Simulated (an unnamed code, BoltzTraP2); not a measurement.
## LiAgH2 (invented, CuAu-ordered zincblende type): deformation potentials from strained cells

What does a small strain do to the gap and valleys of LiAgH2 (invented, CuAu-ordered zincblende type)? The cell was relaxed beforehand at this level; its volume lies 10.3 % under that of the starting entry.

Program: the unnamed code. Level of theory: DFT LDA, scalar-relativistic, plane waves, PAW. Results are calculated unless marked as measured.

## 1. Set-up

Symmetry: P-4m2, No. 115, tetragonal system. The conventional cell has a = 3.005 Å, b = 3.005 Å, c = 4.263 Å, α = 90.00°, β = 90.00°, γ = 90.00°. Nearest to Li lie 4 H at 1.84 Å. Nearest to Ag lie 4 H at 1.85 Å. Nearest to H lie 2 Li at 1.84 Å and 2 Ag at 1.85 Å. Farther neighbours are not listed.

## 2. Tight relaxation

The runs that follow take small differences, which need a base closer to rest than an ordinary relaxation gives.

File input.yaml:

```yaml
crystal:
  lattice:
    - [3.0047806582, 0.0, 0.0]
    - [0.0, 3.0047806582, 0.0]
    - [0.0, 0.0, 4.2632979333]
  atoms:
    - { symbol: Li, position: [0.0, 0.0, 0.0] }
    - { symbol: Ag, position: [0.5, 0.5, 0.5] }
    - { symbol: H, position: [0.0, 0.5, 0.2472738503] }
    - { symbol: H, position: [0.5, 0.0, 0.7527261497] }
kpoints:
  mp_grid: { grid: [10, 10, 6] }
hamiltonian:
  xc: lda
scf:
  occupations: { method: fixed }
output:
  forces: true
  stress: true
  eigenvalues: true
  write_density: true
  write_potential: true
  elf: true
  volumetric_format: npy
relax:
  adjacent_minimum: "off"
  f_tol: 0.001
  max_steps: 60
  cell: { stress_tol: 0.01 }
```

Run with:

```
dft run input.yaml --threads 2 --pin off --max-ram 5120MiB --backend cpu --events-out ev --progress --plain --runs-dir out
```

Numbers of over 12 decimals in the logs are rounded to 6 here.

Log:

```text
Engine: dft, aarch64-unknown-linux-gnu
Pseudopotentials: kind: paw
Pseudopotential: Li, paw, valence charge 3, recommended cutoff 420 eV (normal), Li.paw
Pseudopotential: Ag, paw, valence charge 19, recommended cutoff 420 eV (normal), Ag.paw
Pseudopotential: H, paw, valence charge 1, recommended cutoff 420 eV (normal), H.paw
Functional definition: SPW92
  exchange = slater_x
  correlation = pw_c
[...]
F+E_penalty+E_count = -7691.68943010 eV   max|allowed force component| = 1.087e-4 eV/Å   (the final SCF, on the basis selected at the relaxed cell)
  cell:  # Å, volume = 38.4960 Å³
    - [3.004091, 0.0, 0]
    - [0.0, 3.004091, 0.0]
    - [0, 0.0, 4.265685]
  atoms:
    - { symbol: Li, position: [0, 0.0, 0] }
    - { symbol: Ag, position: [0.5, 0.5, 0.5] }
    - { symbol: H, position: [0, 0.5, 0.247258] }
    - { symbol: H, position: [0.5, 0.0, 0.752742] }
[key lines of the parts left out:]
SCF converged after 4 iterations
Free energy (F): -7691.689430 eV
Fermi energy:    7.739731 eV
P = ⅓ Tr σ = 0.0003 GPa (0.003 kbar)
```

Wall time 9 s (2 threads of Arm Neoverse V2, shared host); peak memory 0.36 GiB.

Little changed from the start: no atom moved by 0.005 Å and no cell edge by 0.1 %.

This step gave:

| Property | Result |
| --- | --- |
| free energy | -7691.6894 eV |
| pressure | 3.19e-4 GPa |
| energy per atom | -1922.9224 eV |
| volume per atom | 9.624 Å³ |
| VBM k | 0.3, 0.3, 0 |
| CBM k | 0, -0.5, -0.5 |
| gap on the ground-state mesh | 0.8282 eV |
| direct gap on the ground-state mesh | 2.594 eV |

## 3. Curvature at the band edges

Central differences along 13 directions give the curvature at each extremum. Two step lengths are used, which the caption names.

File input.yaml:

```yaml
crystal:
  lattice:
    - [3.0040914989, 0.0, 0.0]
    - [0.0, 3.0040914989, 0.0]
    - [0.0, 0.0, 4.2656850967]
  atoms:
    - { symbol: Li, position: [0.0, 0.0, 0.0] }
    - { symbol: Ag, position: [0.5, 0.5, 0.5] }
    - { symbol: H, position: [0.0, 0.5, 0.2472578721] }
    - { symbol: H, position: [0.5, 0.0, 0.7527421279] }
kpoints:
  mp_grid: { grid: [10, 10, 6] }
hamiltonian:
  xc: lda
scf:
  occupations: { method: gaussian, width: 0.01 }
  n_extra_bands: 10
output:
  eigenvalues: true
  eigenstates:
    kpoints:
      - [0.0, -0.5, -0.5]
      - [0.003824928, -0.5, -0.5]
      - [0.0, -0.496175072, -0.5]
      - [0.0, -0.5, -0.494568761]
      - [0.002704633, -0.497295367, -0.5]
      - [0.002704633, -0.502704633, -0.5]
      - [0.002704633, -0.5, -0.496159534]
      - [0.002704633, -0.5, -0.503840466]
      [... 151 more points cut here ...]
checkpoint:
  read: start.run
  write: ck
  compress: false
  write_wavefunctions: false
  write_every: 100000
```

Log:

```text
[...]
Crystal: 4 atoms, lattice volume = 38.496 Å³
Basis set: ecut = 420 eV, 727 PW (Γ)
Bands: 22, of which v1, the nominal top of the filled ones, is band 12 counted from 1 (11 counted from 0)
Symmetry: 8 space group operations
[...]
k-points: 84 of 600 (time reversal used)
[...]
--- Band table (eV; the first three rows and the last of 84) ---
  k-point 0: bands = [... 8 lower, 4.0889, 4.0889, 4.6071, 5.9501, 13.3022, 16.6039, 16.6039, 17.0790, ... 6 higher]
  k-point 1: bands = [... 8 lower, 4.0744, 4.0744, 4.6075, 5.4907, 13.7675, 16.5917, 16.9126, 16.9126, ... 6 higher]
  k-point 2: bands = [... 8 lower, 4.0458, 4.0458, 4.5733, 4.6084, 14.2613, 16.8401, 17.8021, 17.8021, ... 6 higher]
  k-point 83: bands = [... 8 lower, 4.2947, 5.0277, 7.4796, 7.4796, 12.4201, 12.4201, 12.5652, 13.6506, ... 6 higher]
[key lines of the parts left out:]
SCF converged after 2 iterations
Free energy (F): -7691.689430 eV
Fermi energy:    8.153883 eV
```

Elapsed: 5.8 s, on 2 threads; peak memory 0.35 GiB; 11 s of CPU time.

This step gave:

```yaml
gap: 0.7303 eV
least_direct_gap_at_the_extrema: 2.801 eV
```

Principal masses from central differences at 0.008 and 0.03 1/Å; none where several bands meet, where no mass tensor could be fitted or where the gap at the point is too small for a parabola. Band extrema:

| band | point | k1 | k2 | k3 | valleys in the zone | degeneracy | E - E_VBM (eV) | direct gap there (eV) | m1 (m_e) | m2 (m_e) | m3 (m_e) | DOS mass of one valley (m_e) | conductivity mass (m_e) | non-parabolicity (1/eV) |
| --- | --- | --- | --- | --- | --- | --- | --- | --- | --- | --- | --- | --- | --- | --- |
| conduction | R | 0 | -0.5 | -0.5 | 2 | 1 | 0.7303 | 2.801 | 0.135 | 0.487 | 1.53 | 0.465 | 0.297 | - |
| valence | Γ-M 0.52 | 0.2624 | 0.2624 | 0 | 4 | 1 | 0 | 4.486 | 0.452 | 0.744 | 1.39 | 0.777 | 0.702 | - |
| valence | (0.41,0.41,0.49) | 0.4061 | 0.4061 | 0.4909 | 8 | 1 | -0.2033 | 3.51 | 0.471 | 0.542 | 2.92 | 0.907 | 0.696 | - |

The refined gap is 0.730 eV, 98 meV under the value on the ground-state mesh, which misses an extremum.

## 4. Strained cell: uniform, +0.5 %

Uniform scaling of the cell gives the volume potentials and the stiffness against it.

The cell differs from the one that the last finished run ended in (a 3.004 → 3.019 Å, b 3.004 → 3.019 Å, c 4.266 → 4.287 Å).

File input.yaml:

```yaml
crystal:
  lattice:
    - [3.0191119563, 0.0, 0.0]
    - [0.0, 3.0191119563, 0.0]
    - [0.0, 0.0, 4.2870135221]
  atoms:
    - { symbol: Li, position: [0.0, 0.0, 0.0] }
    - { symbol: Ag, position: [0.5, 0.5, 0.5] }
    - { symbol: H, position: [0.0, 0.5, 0.2472578721] }
    - { symbol: H, position: [0.5, 0.0, 0.7527421279] }
kpoints:
  mp_grid: { grid: [8, 8, 6] }
hamiltonian:
  xc: lda
scf:
  occupations: { method: gaussian, width: 0.01 }
  n_extra_bands: 7
output:
  forces: true
  stress: true
  eigenvalues: true
  eigenstates:
    kpoints:
      - [0.0, 0.5, 0.5]
      - [0.5, 0.0, 0.5]
      - [-0.26236697, -0.26236697, 0.0]
      - [-0.26236697, 0.26236697, 0.0]
  write_potential: true
  volumetric_format: npy
relax:
  adjacent_minimum: "off"
  f_tol: 0.002
  max_steps: 30
```

Log:

```text
[...]
k-point 59: bands = [... 8 lower, 4.1294, 4.8408, 7.2827, 7.2827, 12.2203, 12.2203, 12.3700, 13.3482, ... 3 higher]
--- Relaxed structure (3 steps of the walk, 3 accepted, 0 SCFs on fresh bases) ---
  F+E_penalty+E_count = -7691.68786962 eV   max|allowed force component| = 1.070e-5 eV/Å
  atoms:
    - { symbol: Li, position: [0, 0.0, 0.0] }
    - { symbol: Ag, position: [0.5, 0.5, 0.500000] }
    - { symbol: H, position: [0, 0.5, 0.249365] }
    - { symbol: H, position: [0.5, 0.0, 0.750635] }
[key lines of the parts left out:]
SCF converged after 5 iterations
Free energy (F): -7691.687870 eV
Fermi energy:    8.002207 eV
P = ⅓ Tr σ = -0.7644 GPa (-7.644 kbar)
```

The job ended after 5.9 s (2 threads; peak memory 0.34 GiB).

The steps of the relaxation:

| step | energy less that of the first step (eV) | largest force component (eV/Å) |
| --- | --- | --- |
| 1 | 0.0000 | 0.0430 |
| 2 | -0.0004 | 0.0033 |
| 3 | -0.0004 | 0.0000 |

The run keeps the 8 symmetry operations that it works with, so distortions that break them were not tested.

The relaxed structure:

```cif
data_structure
_symmetry_space_group_name_H-M 'P 1'
_symmetry_Int_Tables_number 1
_cell_length_a 3.0191
_cell_length_b 3.0191
_cell_length_c 4.2870
_cell_angle_alpha 90.000
_cell_angle_beta 90.000
_cell_angle_gamma 90.000
_cell_volume 39.08
loop_
_atom_site_label
_atom_site_type_symbol
_atom_site_fract_x
_atom_site_fract_y
_atom_site_fract_z
_atom_site_occupancy
Li1 Li 0.00000 0.00000 0.00000 1
Ag2 Ag 0.50000 0.50000 0.50000 1
H3 H 0.00000 0.50000 0.24936 1
H4 H 0.50000 0.00000 0.75064 1
```

From the run's Fermi level; bands 1 to 12 are filled. Levels at the listed points:

| k1 | k2 | k3 | band 10 (eV) | band 11 (eV) | band 12 (eV) | band 13 (eV) | band 14 (eV) | band 15 (eV) |
| --- | --- | --- | --- | --- | --- | --- | --- | --- |
| 0 | 0.5 | 0.5 | -4.018 | -2.554 | -2.401 | 0.3604 | 2.949 | 11.67 |
| 0.5 | 0 | 0.5 | -4.018 | -2.554 | -2.401 | 0.3604 | 2.949 | 11.67 |
| -0.2624 | -0.2624 | 0 | -4.5 | -3.978 | -0.3494 | 4.114 | 5.491 | 6.189 |
| -0.2624 | 0.2624 | 0 | -4.5 | -3.978 | -0.3494 | 4.114 | 5.491 | 6.189 |

The pressure is -0.76 GPa.

From the first step to the last the energy fell by 0.000 eV, and the largest move was 0.009 Å (H4 and 1 other atom alike).

## 5. Strained cell: uniform, -0.5 %

The opposite sign, so that central differences cancel the even orders.

The cell differs from the one that the last finished run ended in (a 3.019 → 2.989 Å, b 3.019 → 2.989 Å, c 4.287 → 4.244 Å).

Changes to input.yaml since step 4:

```diff
@@ -2,5 +2,5 @@
   lattice:
-    - [3.0191119563, 0.0, 0.0]
-    - [0.0, 3.0191119563, 0.0]
-    - [0.0, 0.0, 4.2870135221]
+    - [2.9890710414, 0.0, 0.0]
+    - [0.0, 2.9890710414, 0.0]
+    - [0.0, 0.0, 4.2443566712]
   atoms:
```

Log:

```text
[...]
Crystal: 4 atoms, lattice volume = 37.921 Å³
Basis set: ecut = 420 eV, 715 PW (Γ)
Bands: 19, of which v1, the nominal top of the filled ones, is band 12 counted from 1 (11 counted from 0)
Symmetry: 8 space group operations
[...]
k-points: 60 of 384 (time reversal used)
[...]
k-point 59: bands = [... 8 lower, 4.4637, 5.2194, 7.6810, 7.6810, 12.6245, 12.6245, 12.7639, 13.9597, ... 3 higher]
--- Relaxed structure (3 steps of the walk, 3 accepted, 0 SCFs on fresh bases) ---
  F+E_penalty+E_count = -7691.68779316 eV   max|allowed force component| = 4.568e-6 eV/Å
  atoms:
    - { symbol: Li, position: [0, 0.0, 0.0] }
    - { symbol: Ag, position: [0.5, 0.5, 0.5] }
    - { symbol: H, position: [0, 0.5, 0.245266] }
    - { symbol: H, position: [0.5, 0.0, 0.754734] }
[key lines of the parts left out:]
SCF converged after 5 iterations
Free energy (F): -7691.687793 eV
Fermi energy:    8.397578 eV
P = ⅓ Tr σ = 0.8345 GPa (8.345 kbar)
```

Elapsed: 5.3 s, on 2 threads; peak memory 0.34 GiB.

Relaxation path:

| step | energy less that of the first step (eV) | largest force component (eV/Å) |
| --- | --- | --- |
| 1 | 0.0000 | 0.0428 |
| 2 | -0.0004 | 0.0046 |
| 3 | -0.0004 | 0.0000 |

Forces are held to the 8 operations that the run works with; a distortion that breaks them can't arise in this run.

Final coordinates:

```cif
data_structure
_symmetry_space_group_name_H-M 'P 1'
_symmetry_Int_Tables_number 1
_cell_length_a 2.9891
_cell_length_b 2.9891
_cell_length_c 4.2444
_cell_angle_alpha 90.000
_cell_angle_beta 90.000
_cell_angle_gamma 90.000
_cell_volume 37.92
loop_
_atom_site_label
_atom_site_type_symbol
_atom_site_fract_x
_atom_site_fract_y
_atom_site_fract_z
_atom_site_occupancy
Li1 Li 0.00000 0.00000 0.00000 1
Ag2 Ag 0.50000 0.50000 0.50000 1
H3 H 0.00000 0.50000 0.24527 1
H4 H 0.50000 0.00000 0.75473 1
```

From the run's Fermi level; bands 1 to 12 are filled. Levels at the listed points:

| k1 | k2 | k3 | band 10 (eV) | band 11 (eV) | band 12 (eV) | band 13 (eV) | band 14 (eV) | band 15 (eV) |
| --- | --- | --- | --- | --- | --- | --- | --- | --- |
| 0 | 0.5 | 0.5 | -4.079 | -2.647 | -2.462 | 0.3811 | 2.96 | 11.88 |
| 0.5 | 0 | 0.5 | -4.079 | -2.647 | -2.462 | 0.3811 | 2.96 | 11.88 |
| -0.2624 | -0.2624 | 0 | -4.592 | -4.051 | -0.3698 | 4.138 | 5.535 | 6.285 |
| -0.2624 | 0.2624 | 0 | -4.592 | -4.051 | -0.3698 | 4.138 | 5.535 | 6.285 |

The pressure is 0.83 GPa.

## 6. Strained cell: along x, +0.5 %

A stretch along x gives the potentials and stresses for that axis.

The cell differs from the one that the last finished run ended in (a 2.989 → 3.019 Å, b 2.989 → 3.004 Å, c 4.244 → 4.266 Å).

Changes to input.yaml since step 5:

```diff
@@ -2,5 +2,5 @@
   lattice:
-    - [2.9890710414, 0.0, 0.0]
-    - [0.0, 2.9890710414, 0.0]
-    - [0.0, 0.0, 4.2443566712]
+    - [3.0191119563, 0.0, 0.0]
+    - [0.0, 3.0040914989, 0.0]
+    - [0.0, 0.0, 4.2656850967]
   atoms:
```

Log:

```text
[...]
Crystal: 4 atoms, lattice volume = 38.688 Å³
Basis set: ecut = 420 eV, 727 PW (Γ)
Bands: 19, of which v1, the nominal top of the filled ones, is band 12 counted from 1 (11 counted from 0)
Symmetry: 4 space group operations
[...]
k-points: 100 of 384 (time reversal used)
[...]
k-point 99: bands = [... 8 lower, 4.2398, 4.9590, 7.4034, 7.4173, 12.3488, 12.3549, 12.4909, 13.5347, ... 3 higher]
--- Relaxed structure (3 steps of the walk, 3 accepted, 0 SCFs on fresh bases) ---
  F+E_penalty+E_count = -7691.68899240 eV   max|allowed force component| = 8.435e-4 eV/Å
  atoms:
    - { symbol: Li, position: [0, 0, -0.00043723] }
    - { symbol: Ag, position: [0.5, 0.500000, 0.499585] }
    - { symbol: H, position: [0, 0.500000, 0.248485] }
    - { symbol: H, position: [0.5, 0, 0.752366] }
[key lines of the parts left out:]
SCF converged after 5 iterations
Free energy (F): -7691.688992 eV
Fermi energy:    8.117629 eV
P = ⅓ Tr σ = -0.2579 GPa (-2.579 kbar)
```

It took 8.9 s on 2 threads; peak memory 0.37 GiB; 17 s of CPU time.

The steps of the relaxation:

| step | energy less that of the first step (eV) | largest force component (eV/Å) |
| --- | --- | --- |
| 1 | 0.0000 | 0.0283 |
| 2 | -0.0001 | 0.0060 |
| 3 | -0.0001 | 0.0008 |

The run keeps the 4 symmetry operations that it works with, so distortions that break them were not tested.

Final coordinates:

```xyz
4
Lattice="3.0191 0.0000 0.0000 0.0000 3.0041 0.0000 0.0000 0.0000 4.2657" Properties=species:S:1:pos:R:3 pbc="T T T"
Li    0.0000    0.0000   -0.0019
Ag    1.5096    1.5020    2.1311
H     0.0000    1.5020    1.0600
H     1.5096    0.0000    3.2094
```

From the run's Fermi level; bands 1 to 12 are filled. Levels at the listed points:

| k1 | k2 | k3 | band 10 (eV) | band 11 (eV) | band 12 (eV) | band 13 (eV) | band 14 (eV) | band 15 (eV) |
| --- | --- | --- | --- | --- | --- | --- | --- | --- |
| 0 | 0.5 | 0.5 | -4.031 | -2.552 | -2.388 | 0.4034 | 2.977 | 11.74 |
| 0.5 | 0 | 0.5 | -4.022 | -2.591 | -2.425 | 0.3502 | 2.963 | 11.77 |
| -0.2624 | -0.2624 | 0 | -4.516 | -3.99 | -0.3407 | 4.139 | 5.527 | 6.234 |
| -0.2624 | 0.2624 | 0 | -4.516 | -3.99 | -0.3407 | 4.139 | 5.527 | 6.234 |

From the first step to the last the energy fell by 0.000 eV, and the largest move was 0.005 Å (H3).

## 7. Strained cell: along x, -0.5 %

The opposite sign, so that central differences cancel the even orders.

The cell differs from the one that the last finished run ended in (a 3.019 → 2.989 Å).

Changes to input.yaml since step 6:

```diff
@@ -2,3 +2,3 @@
   lattice:
-    - [3.0191119563, 0.0, 0.0]
+    - [2.9890710414, 0.0, 0.0]
     - [0.0, 3.0040914989, 0.0]
```

Log:

```text
[...]
Crystal: 4 atoms, lattice volume = 38.303 Å³
Basis set: ecut = 420 eV, 725 PW (Γ)
Bands: 19, of which v1, the nominal top of the filled ones, is band 12 counted from 1 (11 counted from 0)
Symmetry: 4 space group operations
[...]
k-points: 100 of 384 (time reversal used)
[...]
k-point 99: bands = [... 8 lower, 4.3503, 5.0980, 7.5431, 7.5568, 12.4867, 12.4928, 12.6402, 13.7684, ... 3 higher]
--- Relaxed structure (3 steps of the walk, 3 accepted, 0 SCFs on fresh bases) ---
  F+E_penalty+E_count = -7691.68894437 eV   max|allowed force component| = 5.759e-4 eV/Å
  atoms:
    - { symbol: Li, position: [0, 0, 0.000453791] }
    - { symbol: Ag, position: [0.5, 0.500000, 0.500421] }
    - { symbol: H, position: [0, 0.500000, 0.246140] }
    - { symbol: H, position: [0.5, 0, 0.752985] }
[key lines of the parts left out:]
SCF converged after 5 iterations
Free energy (F): -7691.688944 eV
Fermi energy:    8.251439 eV
P = ⅓ Tr σ = 0.2822 GPa (2.822 kbar)
```

Wall time 8.8 s (2 threads); peak memory 0.37 GiB.

No atom moved by 0.005 Å in the relaxation.

From the run's Fermi level; bands 1 to 12 are filled. Levels at the listed points:

| k1 | k2 | k3 | band 10 (eV) | band 11 (eV) | band 12 (eV) | band 13 (eV) | band 14 (eV) | band 15 (eV) |
| --- | --- | --- | --- | --- | --- | --- | --- | --- |
| 0 | 0.5 | 0.5 | -4.037 | -2.621 | -2.448 | 0.3639 | 2.96 | 11.83 |
| 0.5 | 0 | 0.5 | -4.047 | -2.582 | -2.41 | 0.4181 | 2.973 | 11.81 |
| -0.2624 | -0.2624 | 0 | -4.548 | -4.011 | -0.351 | 4.139 | 5.526 | 6.268 |
| -0.2624 | 0.2624 | 0 | -4.548 | -4.011 | -0.351 | 4.139 | 5.526 | 6.268 |

## 8. Strained cell: along z, +0.5 %

A stretch along z gives the potentials and stresses for that axis.

The cell differs from the one that the last finished run ended in (a 2.989 → 3.004 Å, c 4.266 → 4.287 Å).

Changes to input.yaml since step 7:

```diff
@@ -2,5 +2,5 @@
   lattice:
-    - [2.9890710414, 0.0, 0.0]
+    - [3.0040914989, 0.0, 0.0]
     - [0.0, 3.0040914989, 0.0]
-    - [0.0, 0.0, 4.2656850967]
+    - [0.0, 0.0, 4.2870135221]
   atoms:
```

Log:

```text
[...]
Crystal: 4 atoms, lattice volume = 38.688 Å³
Basis set: ecut = 420 eV, 735 PW (Γ)
Bands: 19, of which v1, the nominal top of the filled ones, is band 12 counted from 1 (11 counted from 0)
Symmetry: 8 space group operations
[...]
k-points: 60 of 384 (time reversal used)
[...]
k-point 59: bands = [... 8 lower, 4.2386, 4.9782, 7.4207, 7.4207, 12.3564, 12.3564, 12.5175, 13.5792, ... 3 higher]
--- Relaxed structure (2 steps of the walk, 2 accepted, 0 SCFs on fresh bases) ---
  F+E_penalty+E_count = -7691.68903514 eV   max|allowed force component| = 1.181e-3 eV/Å
  atoms:
    - { symbol: Li, position: [0, 0.0, 0.0] }
    - { symbol: Ag, position: [0.5, 0.5, 0.5] }
    - { symbol: H, position: [0, 0.5, 0.247852] }
    - { symbol: H, position: [0.5, 0.0, 0.752148] }
[key lines of the parts left out:]
SCF converged after 5 iterations
Free energy (F): -7691.689035 eV
Fermi energy:    8.134150 eV
P = ⅓ Tr σ = -0.2511 GPa (-2.511 kbar)
```

Elapsed: 4 s, on 2 threads; peak memory 0.34 GiB.

From the run's Fermi level; bands 1 to 12 are filled. Levels at the listed points:

| k1 | k2 | k3 | band 10 (eV) | band 11 (eV) | band 12 (eV) | band 13 (eV) | band 14 (eV) | band 15 (eV) |
| --- | --- | --- | --- | --- | --- | --- | --- | --- |
| 0 | 0.5 | 0.5 | -4.033 | -2.584 | -2.422 | 0.3743 | 2.946 | 11.73 |
| 0.5 | 0 | 0.5 | -4.033 | -2.584 | -2.422 | 0.3743 | 2.946 | 11.73 |
| -0.2624 | -0.2624 | 0 | -4.532 | -3.998 | -0.3598 | 4.115 | 5.49 | 6.224 |
| -0.2624 | 0.2624 | 0 | -4.532 | -3.998 | -0.3598 | 4.115 | 5.49 | 6.224 |

(Part 1 of 2 ends here.)

[Launcher and loader lines and one remark on files are left out of these logs.]

[Logs are printed without paths, hosts, clocks, repeated set-up lines and the standing remarks that a program may print on its own settings, such as how far it seeks lower states.]

[Hosts, paths, dates, database ids (printed as entryN), source tags and the programs' standing remarks are cut or masked in the printed files.]
